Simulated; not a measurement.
# 1T-PtS2 bilayer, AA: dipole of the cell against applied field, fitted and tested on a withheld row

System: 1T-PtS2 bilayer, AA, 4 S and 2 Pt in the cell. Cell as run: a = 3.560, b = 3.560, c = 25.229 Å, angles 90.0, 90.0, 120.0°, 6 atoms. From the study “1T-PtS2 bilayer (AA) in a perpendicular field”.

Method: plane-wave DFT, PBE-D3(BJ), built-in PAW; response to a field along the normal, atoms held. The program's warnings: xc potential rough in thin density. Semilocal functionals give gaps that are too small, and excitons are not included. Spin-orbit coupling is left out, which matters for the bands of elements this heavy.

Results; the value marked ? is withheld:

```csv
applied field (V/Å),dipole of the cell (e·Å)
-0.1,-0.0540
0,0.0000
0.1,?
0.2,0.1080
0.3,0.1620
```

**Question.** Fit the rows given and predict the dipole of the cell at applied field = 0.1 V/Å.

**Law.** In a weak field the induced dipole is proportional to the field, so the points should lie on a straight line whose intercept is the permanent dipole. In symbols, p = c0 + c1 F, with dipole of the cell in e·Å.

**Fit.** Least squares on 4 rows: the means are 0.1 for F and 0.054 for the value; the sums about the means are Sxx = 0.1 and Sxy = 0.054. So c1 = Sxy/Sxx = 0.54 and c0 = 0.054 − c1 × 0.1 = 0.

```csv
applied field (V/Å),computed,fit,computed − fit
-0.1,-0.0540,-0.05400,0.00000
0,0.0000,0.00000,0.00000
0.2,0.1080,0.10800,0.00000
0.3,0.1620,0.16200,0.00000
```

The slope, 0.54 e Å²/V, is the response of the cell; times 14.40 eV Å it is a polarisability volume α of 7.78 Å³. Over the cell's area of 10.98 Å², 4πα/A = 8.9 Å, which in a slab model is d (1 − 1/ε).

**Prediction.** At applied field = 0.1 V/Å the law predicts 0.05400 e·Å. The computed value is 0.0540 e·Å, within one unit of its last digit of the prediction. The row lies between fitted rows, so this is an interpolation. The miss is of the size of the rounding of the printed values.

Wall times in the study that this comes from, which may hold more runs than are used here (PBE-D3(BJ), PtS2, 6 atoms, k-mesh 18×18×1, cutoff 420 eV), all on 2 threads of Arm Neoverse N1, shared host:

| run | runs | wall time |
| --- | --- | --- |
| SCF, bands and DOS | 1 | 59 s |
| SCF and bands | 4 | 65 to 68 s each |

[Logs are printed without paths, hosts, clocks, repeated set-up lines and the standing remarks that a program may print on its own settings, such as how far it seeks lower states.]

[Hosts, paths, dates, database ids (printed as entryN), source tags and the programs' standing remarks are cut or masked in the printed files.]

[Maps of the electrostatic potential energy from the program leave out the sawtooth potential of an applied field or a dipole correction, so their vacuum need not be flat; planar profiles and work functions include it.]
